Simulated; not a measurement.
## Free carriers and the phonons of GaAs (F-43m)

Aim: how far do free carriers move the optical modes of GaAs (F-43m)?

Program: an electronic-structure code. Level of theory: DFT LDA, scalar-relativistic, plane waves, PAW; PAW set soft_1. Results are calculated unless marked as measured.

## (1) The structure

It takes space group F-43m (No. 216, cubic). The conventional cell has a = 5.654 Å, b = 5.654 Å, c = 5.654 Å, α = 90.00°, β = 90.00°, γ = 90.00°. Nearest to Ga lie 4 As at 2.45 Å. Nearest to As lie 4 Ga at 2.45 Å. Farther neighbours are not listed.

Structure file:

```cif
data_structure
_symmetry_space_group_name_H-M 'P 1'
_symmetry_Int_Tables_number 1
_cell_length_a 3.9978
_cell_length_b 3.9978
_cell_length_c 3.9978
_cell_angle_alpha 60.000
_cell_angle_beta 60.000
_cell_angle_gamma 60.000
_cell_volume 45.18
loop_
_atom_site_label
_atom_site_type_symbol
_atom_site_fract_x
_atom_site_fract_y
_atom_site_fract_z
_atom_site_occupancy
Ga1 Ga 0.00000 0.00000 0.00000 1
As2 As 0.75000 0.75000 0.75000 1
```

## (2) Relaxation

The cell and atoms are relaxed, since residual forces and stress would shift the frequencies.

File input.yaml:

```yaml
crystal:
  lattice:
    - [0.0, 2.82685, 2.82685]
    - [2.82685, 0.0, 2.82685]
    - [2.82685, 2.82685, 0.0]
  atoms:
    - { symbol: Ga, position: [0.0, 0.0, 0.0] }
    - { symbol: As, position: [0.75, 0.75, 0.75] }
kpoints:
  mp_grid: { grid: [12, 12, 12] }
hamiltonian:
  xc: lda
  pseudopotentials: { kind: paw, paw: { folder: soft_1 }, xc_functional: pbe }
scf:
  occupations: { method: gaussian, width: 0.01 }
output:
  forces: true
  stress: true
  eigenvalues: true
  write_density: true
  write_potential: true
  elf: true
  volumetric_format: npy
relax:
  adjacent_minimum: "off"
  f_tol: 0.005
  max_steps: 80
  cell: { stress_tol: 0.05 }
```

The run is started by

```bash
$ dft run input.yaml --threads 8 --pin off --max-ram 16384MiB --backend cpu --events-out ev --progress --plain --runs-dir out
```

Numbers of over 12 decimals in the logs are rounded to 6 here.

The log of the run:

```text
Engine: dft, x86_64-unknown-linux-gnu
Pseudopotentials: kind: paw
Pseudopotential: Ga, paw, valence charge 13, recommended cutoff 420 eV (normal), soft_1/Ga.paw
Pseudopotential: As, paw, valence charge 15, recommended cutoff 420 eV (normal), soft_1/As.paw
Functional definition: SPW92
  exchange = slater_x
  correlation = pw_c
Crystal: 2 atoms, lattice volume = 45.179 Å³
Basis set: ecut = 420 eV, 893 PW (Γ)
Bands: 18, of which v1, the nominal top of the filled ones, is band 14 counted from 1 (13 counted from 0)
Symmetry: 24 space group operations
Space group: F-43m (ITA 216), of the structure as read, at distance tolerance 3.6e-5 Å
k-points: 72 of 1728 (time reversal used)
Non-local potential: Ga, projectors of the file, l = 0: 2, l = 1: 2, l = 2: 3, l = 3: 1
Non-local potential: As, projectors of the file, l = 0: 2, l = 1: 2, l = 2: 3, l = 3: 1
PAW form: soft (Blöchl's): semilocal exchange-correlation on the pseudo side does not see the compensation charge
PAW frozen core: Ga, regenerated for the run's functional, and the local potential with it (the file was generated under x = pbe(κ = 0.804, μ = 0.219515), c = pbe(β = 0.066725))
PAW frozen core: As, regenerated for the run's functional, and the local potential with it (the file was generated under x = pbe(κ = 0.804, μ = 0.219515), c = pbe(β = 0.066725))
PAW one-centre angular grid: Ga, 590 points (default); XC on 64 Gauss nodes
PAW one-centre angular grid: As, 590 points (default); XC on 64 Gauss nodes
Initial density: superposition of atomic densities (chi_scale 0.1, normalization cell, long waves kept (reshape's long-wave potential 0.00 eV rms))
Initial wavefunctions: pseudopotential atomic-orbital guess
Functional: x = slater, c = lda
SCF iter   1: F=—  HF=-8481.449951 eV  |F-HF|=—  |Δ(HF+E_count)|=         —  Δρ=4.16e-2  dr2=4.85e-1  ethr=3.10e-3  ⟨swp⟩=6.0  Hψ=6237  notcnv=0
preconditioner: auto → none  [insulator: Δε(μ)=0.359 eV  Ē_g=15.753 eV  σ=0.010 eV  W_gap=1.00  n_scr=14 (ndim 8)  ℏωp=23.4 eV  f_vac=0.001  D(μ)=0.00/eV (n_scr^D=0)  ε∞_Penn≈3.2]
SCF iter   2: F=—  HF=-8481.324398 eV  |F-HF|=—  |Δ(HF+E_count)|=   1.26e-1  Δρ=1.71e-2  dr2=7.67e-2  ethr=1.73e-3  ⟨swp⟩=2.0  Hψ=2160  notcnv=0
SCF iter   3: F=—  HF=-8481.305896 eV  |F-HF|=—  |Δ(HF+E_count)|=   1.85e-2  Δρ=5.67e-3  dr2=7.50e-3  ethr=2.74e-4  ⟨swp⟩=2.2  Hψ=2253  notcnv=0
SCF iter   4: F=—  HF=-8481.299853 eV  |F-HF|=—  |Δ(HF+E_count)|=   6.04e-3  Δρ=1.02e-3  dr2=1.69e-4  ethr=2.68e-5  ⟨swp⟩=2.9  Hψ=2371  notcnv=0
SCF iter   5: F=—  HF=-8481.299863 eV  |F-HF|=—  |Δ(HF+E_count)|=   1.03e-5  Δρ=2.03e-4  dr2=1.96e-5  ethr=6.05e-7  ⟨swp⟩=2.0  Hψ=2585  notcnv=0
SCF iter   6: F=—  HF=-8481.299857 eV  |F-HF|=—  |Δ(HF+E_count)|=   6.73e-6  Δρ=6.17e-5  dr2=1.02e-6  ethr=7.01e-8  ⟨swp⟩=2.0  Hψ=2469  notcnv=0
SCF iter   7: F=—  HF=-8481.299856 eV  |F-HF|=—  |Δ(HF+E_count)|=   2.68e-7  Δρ=1.49e-5  dr2=3.93e-8  ethr=3.57e-10  ⟨swp⟩=9.4  Hψ=11392  notcnv=0
SCF iter   8: F=-8481.299856 eV  HF=-8481.299856 eV  |F-HF|=5.36e-9  |Δ(HF+E_count)|=   1.77e-8  Δρ=3.41e-6  dr2=2.38e-9  ethr=1.40e-10  ⟨swp⟩=8.1  Hψ=8126  notcnv=0
SCF 1 converged in 8 iterations: F = -8481.299856 eV  dr2 = 2.38e-9
  greatest PAW one-centre occupation: 0.999 electrons in one spin orbital (limit 2), on the As atom at site 1 (counted from 0), in its partial waves of l = 2
relax step   1: F+E_penalty+E_count = -8481.29985633 eV  Δ(F+E_penalty+E_count) = +0.000e0 eV  max|allowed force component| = 2.530e-18 eV/Å  Δτ_max = 0.0000 Å  P = -1.878 GPa  Ω = 45.179 Å³  (8 SCF iters, dr2 threshold 1.00e-7 eV, accepted)
Crystal: 2 atoms, lattice volume = 44.191 Å³
Basis set: ecut = 420 eV, 869 PW (Γ)
Initial density: handed on by an earlier stage of this run
Initial wavefunctions: those handed on with the density
iter 1 solved again at ethr=1.98e-6 eV; its pass at ethr=3.10e-3 eV (dr2=5.55e-4 eV) is discarded
SCF iter   1: F=—  HF=-8481.307146 eV  |F-HF|=—  |Δ(HF+E_count)|=         —  Δρ=1.03e-3  dr2=5.48e-4  ethr=1.98e-6  ⟨swp⟩=2.1  Hψ=8613  notcnv=0
preconditioner: auto → none  [insulator: Δε(μ)=0.456 eV  Ē_g=15.581 eV  σ=0.010 eV  W_gap=1.00  n_scr=14 (ndim 8)  ℏωp=23.7 eV  f_vac=0.064  D(μ)=0.00/eV (n_scr^D=0)  ε∞_Penn≈3.3]
SCF iter   2: F=—  HF=-8481.307003 eV  |F-HF|=—  |Δ(HF+E_count)|=   1.43e-4  Δρ=4.15e-4  dr2=7.22e-5  ethr=1.96e-6  ⟨swp⟩=2.1  Hψ=1523  notcnv=0
SCF iter   3: F=—  HF=-8481.306990 eV  |F-HF|=—  |Δ(HF+E_count)|=   1.22e-5  Δρ=1.22e-4  dr2=3.44e-6  ethr=2.58e-7  ⟨swp⟩=2.0  Hψ=2240  notcnv=0
SCF iter   4: F=—  HF=-8481.306988 eV  |F-HF|=—  |Δ(HF+E_count)|=   2.21e-6  Δρ=2.97e-5  dr2=2.24e-7  ethr=1.23e-8  ⟨swp⟩=2.0  Hψ=2304  notcnv=0
SCF iter   5: F=-8481.306988 eV  HF=-8481.306988 eV  |F-HF|=5.42e-8  |Δ(HF+E_count)|=   5.03e-8  Δρ=1.10e-5  dr2=4.57e-8  ethr=7.14e-10  ⟨swp⟩=8.9  Hψ=9453  notcnv=0
SCF 2 converged in 5 iterations: F = -8481.306988 eV  dr2 = 4.57e-8
relax step   2: F+E_penalty+E_count = -8481.30698825 eV  Δ(F+E_penalty+E_count) = -7.132e-3 eV  max|allowed force component| = 1.214e-17 eV/Å  Δτ_max = 0.0000 Å  P = -0.351 GPa  Ω = 44.191 Å³  energy of the carried Pulay correction = +1.564e-4 eV  (5 SCF iters, dr2 threshold 2.00e-7 eV, accepted)
Crystal: 2 atoms, lattice volume = 43.970 Å³
iter 1 solved again at ethr=1.04e-7 eV; its pass at ethr=3.10e-3 eV (dr2=2.92e-5 eV) is discarded
SCF iter   1: F=—  HF=-8481.307264 eV  |F-HF|=—  |Δ(HF+E_count)|=         —  Δρ=2.38e-4  dr2=2.89e-5  ethr=1.04e-7  ⟨swp⟩=2.1  Hψ=7558  notcnv=0
preconditioner: auto → none  [insulator: Δε(μ)=0.493 eV  Ē_g=15.597 eV  σ=0.010 eV  W_gap=1.00  n_scr=14 (ndim 8)  ℏωp=23.8 eV  f_vac=0.064  D(μ)=0.00/eV (n_scr^D=0)  ε∞_Penn≈3.3]
SCF iter   2: F=—  HF=-8481.307257 eV  |F-HF|=—  |Δ(HF+E_count)|=   7.19e-6  Δρ=9.64e-5  dr2=3.85e-6  ethr=1.03e-7  ⟨swp⟩=2.5  Hψ=1856  notcnv=0
SCF iter   3: F=—  HF=-8481.307256 eV  |F-HF|=—  |Δ(HF+E_count)|=   5.61e-7  Δρ=3.27e-5  dr2=2.39e-7  ethr=1.38e-8  ⟨swp⟩=3.0  Hψ=2713  notcnv=0
SCF iter   4: F=-8481.307256 eV  HF=-8481.307256 eV  |F-HF|=5.57e-9  |Δ(HF+E_count)|=   1.64e-7  Δρ=7.29e-6  dr2=1.45e-8  ethr=7.14e-10  ⟨swp⟩=9.3  Hψ=9871  notcnv=0
SCF 3 converged in 4 iterations: F = -8481.307256 eV  dr2 = 1.45e-8
  Residual-converged pass: ⟨swp⟩=1.1  Hψ=1589  notcnv=0  max |occ|·‖R‖ = 7.0e-9 eV (tolerance 1.0e-8 eV)  dr2=1.45e-8  dr2_onsite=7.15e-9  max |Δocc| = 7.7e-274
relax step   3: F+E_penalty+E_count = -8481.30725582 eV  Δ(F+E_penalty+E_count) = -2.676e-4 eV  max|allowed force component| = 4.626e-18 eV/Å  Δτ_max = 0.0000 Å  P = +0.018 GPa  Ω = 43.970 Å³  energy of the carried Pulay correction = +1.920e-4 eV  (4 SCF iters, dr2 threshold 2.00e-7 eV, accepted)
Initial wavefunctions: pseudopotential atomic-orbital guess (no wavefunctions were taken with the density)
iter 1 solved again at ethr=2.86e-7 eV; its pass at ethr=3.10e-3 eV (dr2=8.00e-5 eV) is discarded
SCF iter   1: F=—  HF=-8481.307065 eV  |F-HF|=—  |Δ(HF+E_count)|=         —  Δρ=2.67e-5  dr2=1.27e-7  ethr=2.86e-7  ⟨swp⟩=3.0  Hψ=9577  notcnv=0
preconditioner: auto → none  [insulator: Δε(μ)=0.492 eV  Ē_g=15.594 eV  σ=0.010 eV  W_gap=1.00  n_scr=14 (ndim 8)  ℏωp=23.8 eV  f_vac=0.067  D(μ)=0.00/eV (n_scr^D=0)  ε∞_Penn≈3.3]
SCF iter   2: F=—  HF=-8481.307065 eV  |F-HF|=—  |Δ(HF+E_count)|=   5.45e-7  Δρ=1.83e-5  dr2=6.26e-8  ethr=4.55e-10  ⟨swp⟩=2.1  Hψ=2173  notcnv=0
SCF iter   3: F=—  HF=-8481.307065 eV  |F-HF|=—  |Δ(HF+E_count)|=  2.91e-10  Δρ=2.28e-6  dr2=1.79e-9  ethr=2.24e-10  ⟨swp⟩=2.0  Hψ=1890  notcnv=0
SCF iter   4: F=—  HF=-8481.307065 eV  |F-HF|=—  |Δ(HF+E_count)|=   5.10e-9  Δρ=1.07e-6  dr2=2.67e-10  ethr=6.41e-12  ⟨swp⟩=2.0  Hψ=2307  notcnv=0
SCF iter   5: F=-8481.307065 eV  HF=-8481.307065 eV  |F-HF|=7.28e-12  |Δ(HF+E_count)|=  9.82e-11  Δρ=2.33e-7  dr2=1.71e-11  ethr=1.00e-12  ⟨swp⟩=4.1  Hψ=6904  notcnv=0
SCF 4 converged in 5 iterations: F = -8481.307065 eV  dr2 = 1.71e-11
relax step   4: F+E_penalty+E_count = -8481.30706505 eV  Δ(F+E_penalty+E_count) = +1.908e-4 eV  max|allowed force component| = 5.891e-18 eV/Å  Δτ_max = 0.0000 Å  P = +0.017 GPa  Ω = 43.970 Å³  stress off target by 1.69e-2 GPa  SCF on the basis re-selected at this cell (its energy is not comparable with the rows above)  (5 SCF iters)
basis re-selected at this cell: Δ(F+E_penalty+E_count) = +1.908e-4 eV, ΔP = -0.001 GPa vs the last step (what re-selecting the basis moved, of the pressure what is left beyond the Pulay correction that the steps carried, after the strain that the cell walked since its last selection, with what the two solves' SCF thresholds leave and, on support functions, any second-order correction that the steps lacked; it is no m [...]
SCF converged after 5 iterations
Free energy (F): -8481.307065 eV
Harris-Foulkes:  -8481.307065 eV  (|F-HF|=7.28e-12)
Internal energy: -8481.307065 eV  (E = F + TS)
E sigma→0 (E₀):  -8481.307065 eV
Fermi energy:    8.222183 eV
--- Per-component energies (eV) ---
  E_band       = -322.453385
  E_kinetic    = 211.345200
  E_local      = -3627.653570  (includes V_loc(G=0)·N_el)
  E_nonlocal   = -481.089220
  E_hartree    = 2116.957871
  E_xc         = -133.899511
  E_vxc        = -131.202580  (∫ρ·V_xc dr)
  E_paw        = -3847.518827  (= ΣΔE_a)
  E_vpaw       = -527.768641  (= ΣTr[D̂ρ^β])
  E_aug_tail   = -0.000221  (compensation charges beyond the density's cutoff)
  E_ewald      = -2723.252497
  E_core_change = 3.803710  (= ΣΔE_core)
  E_smearing   = -0.000000  (= −TS)
  E_closure    = 0.000000  (closes the sum)
  Σ components = -8481.307065   (vs F -8481.307065, Δ=0.00e0)
--- Forces (eV/Å), atoms counted from 1 ---
  atom   1  Ga    -0.00000000    -0.00000000    -0.00000000
  atom   2  As     0.00000000     0.00000000    -0.00000000
  max |Σ_I F_I| component: 8.38e-18 eV/Å
--- Stress (GPa, compression-positive) ---
        0.016942      -0.000000      -0.000000
       -0.000000       0.016942       0.000000
        0.000000       0.000000       0.016942
  P = ⅓ Tr σ = 0.0169 GPa (0.169 kbar)
--- Band table (eV; the first three rows and the last of 72) ---
  k-point 0: bands = [... 10 lower, -5.0030, 7.9759, 7.9759, 7.9759, 8.4682, 11.6729, 11.6729, 11.6729]
  k-point 1: bands = [... 10 lower, -4.9180, 6.7243, 7.8566, 7.8566, 9.3254, 11.8268, 11.8481, 11.8481]
  k-point 2: bands = [... 10 lower, -4.6704, 5.1886, 7.5776, 7.5776, 9.5749, 12.2376, 12.2376, 12.6382]
  k-point 71: bands = [... 10 lower, -2.3288, 1.1766, 4.2924, 4.4830, 12.6303, 12.6404, 13.3673, 13.9476]
--- Relaxed structure (3 steps of the walk, 3 accepted, 1 SCFs on fresh bases) ---
  F+E_penalty+E_count = -8481.30706505 eV   max|allowed force component| = 5.891e-18 eV/Å   (the final SCF, on the basis selected at the relaxed cell)
  cell:  # Å, volume = 43.9695 Å³
    - [0, 2.801392, 2.801392]
    - [2.801392, 0, 2.801392]
    - [2.801392, 2.801392, 0]
  atoms:
    - { symbol: Ga, position: [0, 0, 0] }
    - { symbol: As, position: [0.750000, 0.750000, 0.750000] }
```

Wall time 4 s (8 threads of AMD EPYC 7B13 (Zen 3), shared host); peak memory 0.54 GiB.

The steps of the relaxation:

| step | energy less that of the first step (eV) | largest force component (eV/Å) | pressure (GPa) | volume (Å³) |
| --- | --- | --- | --- | --- |
| 1 | 0.0000 | 0.0000 | -1.88 | 45.18 |
| 2 | -0.0071 | 0.0000 | -0.35 | 44.19 |
| 3 | -0.0074 | 0.0000 | 0.02 | 43.97 |
| 4* | -0.0072 | 0.0000 | 0.02 | 43.97 |

Relaxation steps marked * repeat the geometry before them on a plane-wave basis chosen anew for their cell, so energy and pressure can jump there.

Forces are held to the 24 operations that the run works with; a distortion that breaks them can't arise in this run.

| conventional cell, symmetrised | before | after | change |
| --- | --- | --- | --- |
| a (Å) | 5.654 | 5.603 | -0.9 % |
| b (Å) | 5.654 | 5.603 | -0.9 % |
| c (Å) | 5.654 | 5.603 | -0.9 % |
| volume (Å³/atom) | 22.59 | 21.98 | -2.7 % |

Final coordinates:

```xyz
2
Lattice="0.0000 2.8014 2.8014 2.8014 0.0000 2.8014 2.8014 2.8014 0.0000" Properties=species:S:1:pos:R:3 pbc="T T T"
Ga    0.0000    0.0000    0.0000
As    4.2021    4.2021    4.2021
```

This step gave:

```
pressure          : 0.01694 GPa
gap on the k-mesh : 0.4923 eV
volume per atom   : 21.98 Å³
```

ELF in the ac plane of a cell with a along [110], b along [-110] and c along [001] of the cube at fractional y = 0.000, with atoms of Ga and As within 0.2 Å of it. It is the smooth field of the valence electrons, not physical close to the nuclei.

Ten even steps from '0' (0.01) to '9' (0.74), each cell a mean:
```
0133333432001333334320
2332101233223321012332
3321000123333210001233
3210000012332100000123
1100000000111000000001
0000000000000000000000
0001232100000012321000
0013676520000136765200
0146888752001468887520
0267756774102677567741
2578412686325784126863
3698412797436984127974
3489756996334897569963
1259988973112599889731
1136777742011367777420
```
Columns run along a (7.9 Å), rows up along c (5.6 Å), edges of the conventional cell, whose origin can differ from the input's. Atoms in or near the plane, at fractional coordinates: Ga at (0.50, 0.00), Ga at (0.00, 0.00), As at (0.75, 0.25), As at (0.25, 0.25).

Valence density in the ac plane of a cell with a along [110], b along [-110] and c along [001] of the cube at fractional y = 0.000, with atoms of Ga and As within 0.2 Å of it. It is the smooth field of the valence electrons, not physical close to the nuclei.

Ten steps, logarithmic in the rise over the least value, from '_' (0 e/Å³) to '@' (34 e/Å³), each cell a mean:
```
%%++::__________..--##%%++::__________..--##
==::..____________..--==::..____________..--
....________________......________________..
____________________________________________
____________________________________________
____________________________________________
____________________________________________
____________________________________________
______....::....____________....::....______
______..--++==::..__________..--++==::..____
____..::**@@%%==..________..::**@@%%==..____
__....::**@@%%==::..____....::**@@%%==::..__
::....::--++==::::..::::....::--++==::::..::
**==::....::::....::++**==::....::::....::++
@@**::............==%%@@**::............==%%
```
Columns run along a (7.9 Å), rows up along c (5.6 Å), edges of the conventional cell, whose origin can differ from the input's. Atoms in or near the plane, at fractional coordinates: Ga at (0.50, 0.00), Ga at (0.00, 0.00), As at (0.75, 0.25), As at (0.25, 0.25).

Electrostatic potential energy in the ac plane of a cell with a along [110], b along [-110] and c along [001] of the cube at fractional y = 0.000, with atoms of Ga and As within 0.2 Å of it. With pseudopotentials it is smooth inside the atoms' cores, unlike the true potential.

Values in eV, 8 rows by 16 columns, each cell a mean:
```
24  2  7 11 11  9  1 18 24  2  7 11 11  9  1 18
 4  7 10 12 12 11  9  5  4  7 10 12 12 11  9  5
11 12 12 12 12 12 12 11 11 12 12 12 12 12 12 11
12 12 11 11 11 11 12 12 12 12 11 11 11 11 12 12
12 11  7 -1 -2  4 10 12 12 11  7 -1 -2  4 10 12
11  8 -6 12 22 -6  5 10 11  8 -6 12 22 -6  5 10
 2  3 -4  4 11 -6  3  2  2  3 -4  4 11 -6  3  2
34  5  4  3  3  5  0 27 34  5  4  3  3  5  0 27
```
Columns run along a (7.9 Å; values clipped at the 3rd and 97th percentile), rows up along c (5.6 Å), edges of the conventional cell, whose origin can differ from the input's. Atoms in or near the plane, at fractional coordinates: Ga at (0.50, 0.00), Ga at (0.00, 0.00), As at (0.75, 0.25), As at (0.25, 0.25).

In this step the volume went from 22.59 to 21.98 Å³/atom.

## (3) Tight relaxation

Phonons need small forces and stress, so the relaxation is finished with tight tolerances on 12×12×12 k points.

input.yaml, the sections that differ from step 2:

```yaml
crystal:
  lattice:
    - [0.0, 2.8013923244, 2.8013923244]
    - [2.8013923244, 0.0, 2.8013923244]
    - [2.8013923244, 2.8013923244, 0.0]
  atoms:
    - { symbol: Ga, position: [0.0, 0.0, 0.0] }
    - { symbol: As, position: [0.75, 0.75, 0.75] }
scf:
  occupations: { method: fixed }
output:
  forces: true
  stress: true
  eigenvalues: true
relax:
  adjacent_minimum: "off"
  f_tol: 0.001
  max_steps: 60
  cell: { stress_tol: 0.01 }
# kpoints, hamiltonian: as in step 2
```

The log of the run:

```text
[...]
Crystal: 2 atoms, lattice volume = 43.970 Å³
Basis set: ecut = 420 eV, 869 PW (Γ)
Bands: 18, of which v1, the nominal top of the filled ones, is band 14 counted from 1 (13 counted from 0)
Symmetry: 24 space group operations
[...]
k-points: 72 of 1728 (time reversal used)
[...]
k-point 71: bands = [... 10 lower, -2.3308, 1.1749, 4.2908, 4.4814, 12.6277, 12.6370, 13.3642, 13.9450]
--- Relaxed structure (2 steps of the walk, 2 accepted, 1 SCFs on fresh bases) ---
[...]
cell:  # Å, volume = 43.9776 Å³
    - [0, 2.801563, 2.801563]
    - [2.801563, 0, 2.801563]
    - [2.801563, 2.801563, 0]
  atoms:
    - { symbol: Ga, position: [0, 0, 0] }
    - { symbol: As, position: [0.750000, 0.750000, 0.750000] }
[key lines of the parts left out:]
SCF converged after 5 iterations
Free energy (F): -8481.307064 eV
Fermi energy:    7.973430 eV
P = ⅓ Tr σ = 0.0034 GPa (0.034 kbar)
```

Run time: 2.6 s. Hardware: 8 threads; peak memory 0.52 GiB; 16 s of CPU time.

Little changed from the start: no atom moved by 0.005 Å and no cell edge by 0.1 %.

This step gave:

| Quantity | Value |
| --- | --- |
| pressure | 0.003407 GPa |
| gap on the k-mesh | 0.4909 eV |
| volume per atom | 21.99 Å³ |

The forces vanish by symmetry and the pressure is 0.003 GPa, within the tolerances set. The cell now holds 21.99 Å³/atom.

## (4) Ground state of a member: no carriers

The cell of the neutral crystal is kept with no carriers. The bands are sampled on 30×30×30 points with Fermi-Dirac filling of 0.03 eV.

input.yaml, the sections that differ from step 3:

```yaml
crystal:
  lattice:
    - [0.0, 2.8015629883, 2.8015629883]
    - [2.8015629883, 0.0, 2.8015629883]
    - [2.8015629883, 2.8015629883, 0.0]
  atoms:
    - { symbol: Ga, position: [0.0, 0.0, 0.0] }
    - { symbol: As, position: [0.75, 0.75, 0.75] }
kpoints:
  mp_grid: { grid: [30, 30, 30] }
scf:
  occupations: { method: fermi_dirac, width: 0.03 }
# hamiltonian, output: as in step 3
# relax: removed
```

The log of the run:

```text
[...]
Crystal: 2 atoms, lattice volume = 43.978 Å³
Basis set: ecut = 420 eV, 869 PW (Γ)
Bands: 18, of which v1, the nominal top of the filled ones, is band 14 counted from 1 (13 counted from 0)
Symmetry: 24 space group operations
[...]
k-points: 752 of 27000 (time reversal used)
[...]
SCF iter   1: F=—  HF=-8481.461299 eV  |F-HF|=—  |Δ(HF+E_count)|=         —  Δρ=4.24e-2  dr2=4.98e-1  ethr=3.10e-3  ⟨swp⟩=5.9  Hψ=65780  notcnv=0
[...]
SCF iter   8: F=-8481.307526 eV  HF=-8481.307526 eV  |F-HF|=4.23e-9  |Δ(HF+E_count)|=   1.78e-8  Δρ=3.23e-6  dr2=2.10e-9  ethr=1.32e-10  ⟨swp⟩=4.8  Hψ=52428  notcnv=0
SCF 1 converged in 8 iterations: F = -8481.307526 eV  dr2 = 2.10e-9
[...]
SCF converged after 8 iterations
Free energy (F): -8481.307526 eV
[...]
Internal energy: -8481.307526 eV  (E = F + TS)
E sigma→0 (E₀):  -8481.307526 eV
Entropy (-TS):   -0.000000 eV (-0.000 meV/atom)
Fermi energy:    8.268503 eV
[...]
--- Stress (GPa, compression-positive) ---
        0.013186      -0.000000      -0.000000
       -0.000000       0.013186       0.000000
       -0.000000       0.000000       0.013186
  P = ⅓ Tr σ = 0.0132 GPa (0.132 kbar)
--- Band table (eV; the first three rows and the last of 752) ---
  k-point 0: bands = [... 10 lower, -5.0044, 7.9731, 7.9731, 7.9731, 8.4642, 11.6703, 11.6703, 11.6703]
  k-point 1: bands = [... 10 lower, -4.9907, 7.5983, 7.9529, 7.9529, 8.7807, 11.6860, 11.7001, 11.7001]
  k-point 2: bands = [... 10 lower, -4.9498, 7.0232, 7.8949, 7.8949, 9.1692, 11.7547, 11.7854, 11.7854]
  k-point 751: bands = [... 10 lower, -2.3319, 1.1724, 4.2992, 4.4876, 12.4625, 12.5360, 13.5398, 14.0541]
```

The job ended after 7.1 s (8 threads; peak memory 0.96 GiB).

In the SCF lines HF is the Harris–Foulkes energy and dr2 the Hartree energy of the density residual, in eV; the loop may stop once dr2 is under the threshold and the program's other checks hold. Hψ counts applications of the Hamiltonian.

The forces vanish by symmetry.

[end of part 1 of 2]

[Logs are printed without paths, hosts, clocks, repeated set-up lines and the standing remarks that a program may print on its own settings, such as how far it seeks lower states.]

[Hosts, paths, dates, database ids (printed as entryN), source tags and the programs' standing remarks are cut or masked in the printed files.]
